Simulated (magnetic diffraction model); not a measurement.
# Which magnetic order? Tb₂Dy

Space group R3m (no. 160), a = 3.6280 Å, c = 25.5100 Å.

| site | atom | x | y | z |
| --- | --- | --- | --- | --- |
| 3a | Dy | 2/3 | 1/3 | 0.1128 |
| 3a | Tb | 2/3 | 1/3 | 0.3295 |
| 3a | Tb | 0 | 0 | 0.2242 |

The compound is invented for this exercise: a known structure type with other elements, its cell scaled to their sizes and not relaxed.

Only Dy and Tb are taken to order (form factors of Dy3+ and Tb3+); orders and moment sizes are assumed, and not adapted to the symmetry. Radiation: neutrons of λ = 1.8 Å (absorption by Dy left out), 5° to 65°; isotropic B of 0.15 Å² (Dy) and 0.14 Å² (Tb). The intensities are simulated: I ∝ L Σ (|F_N|² + |F_M⊥|²) for unpolarised neutrons, with F_M = 2.695 fm/μB × Σ f(s) S exp(2πi Q·r) exp(−B s²) at Q = H ± k (one set where k and −k are equivalent), only the part normal to Q counting and L = 1/(sin²θ cos θ). For collinear order S is the moment m, which repeats by lattice and centring translations R with the sign exp(−2πi k·R). Form factors are spin-only for 3d ions and dipole or tabulated for f ions, scattering lengths are Sears's of 1992, and absorption is left out. A label names one of the reflections at its angle. The strongest nuclear line in the range is 100, and lines under 0.2 are left out.

Above the ordering temperature:

```csv
2θ (°),index,I
12.15,(0 0 3),32.6
24.44,(0 0 6),12.8
33.55,(1 0 1),39.3
34.32,(0 1 2),42.2
37.03,(0 0 9),47.4
37.24,(1 0 4),100.0
39.32,(0 1 5),93.3
44.45,(1 0 7),25.6
47.42,(0 1 8),17.1
50.09,(0 0 12),1.5
54.06,(1 0 10),19.5
57.68,(0 1 11),19.7
59.49,(1 1 0),64.0
60.97,(1 1 3),9.6
63.90,(0 0 15),3.4
```

Below it (cell unchanged):

| 2θ (°) | I |
| --- | --- |
| 12.15 | 412.3 |
| 24.44 | 78.1 |
| 33.55 | 108.6 |
| 34.32 | 63.2 |
| 37.03 | 53.5 |
| 37.24 | 138.5 |
| 39.32 | 119.7 |
| 44.45 | 45.5 |
| 47.42 | 72.1 |
| 50.09 | 21.4 |
| 54.06 | 44.5 |
| 57.68 | 26.2 |
| 59.49 | 66.5 |
| 60.97 | 39.4 |
| 63.90 | 7.8 |

**Question.** Find the propagation vector, then choose among these models:
A. collinear moments along [120], 5.6 μB on Dy and 5.3 μB on Tb; signs + at (2/3, 1/3, 0.1128), − at (2/3, 1/3, 0.3295), − at (0, 0, 0.2242)
B. collinear moments along [100], 5.6 μB on Dy and 5.3 μB on Tb; signs + at (2/3, 1/3, 0.1128), − at (2/3, 1/3, 0.3295), − at (0, 0, 0.2242)
C. collinear moments along [100], 5.6 μB on Dy and 5.3 μB on Tb; signs + at (2/3, 1/3, 0.1128), − at (2/3, 1/3, 0.3295), + at (0, 0, 0.2242)
D. collinear moments along [120], 5.6 μB on Dy and 5.3 μB on Tb; signs + at (2/3, 1/3, 0.1128), − at (2/3, 1/3, 0.3295), + at (0, 0, 0.2242)

No line moves, and magnetic intensity falls on nuclear lines such as the one at 12.15°, so the magnetic cell equals the chemical primitive cell: k = 0.

Magnetic intensity, observed (below minus above) and for each model:

| 2θ (°) | index | observed | A | B | C | D |
| --- | --- | --- | --- | --- | --- | --- |
| 12.15 | (0 0 3) | 379.7 | 379.7 | 379.7 | 336.4 | 336.4 |
| 33.55 | (1 0 1) | 69.3 | 69.3 | 69.3 | 5.7 | 5.7 |
| 34.32 | (0 1 2) | 21.1 | 21.1 | 21.1 | 118.9 | 118.9 |
| 37.24 | (1 0 4) | 38.5 | 38.5 | 38.5 | 5.1 | 5.1 |
| 44.45 | (1 0 7) | 20.0 | 20.0 | 20.0 | 84.4 | 84.4 |
| 47.42 | (0 1 8) | 55.0 | 55.0 | 55.0 | 4.1 | 4.1 |
| 54.06 | (1 0 10) | 25.0 | 25.0 | 25.0 | 2.7 | 2.7 |
| 57.68 | (0 1 11) | 6.5 | 6.5 | 6.5 | 48.6 | 48.6 |

Models A and B match alike on every line, so these data can't choose among them (such ties are often domains of one structure).

The structure used: k = (0 0 0), collinear moments along [120], 5.6 μB on Dy and 5.3 μB on Tb; signs + at (2/3, 1/3, 0.1128), − at (2/3, 1/3, 0.3295), − at (0, 0, 0.2242).

[Logs are printed without paths, hosts, clocks, repeated set-up lines and the standing remarks that a program may print on its own settings, such as how far it seeks lower states.]
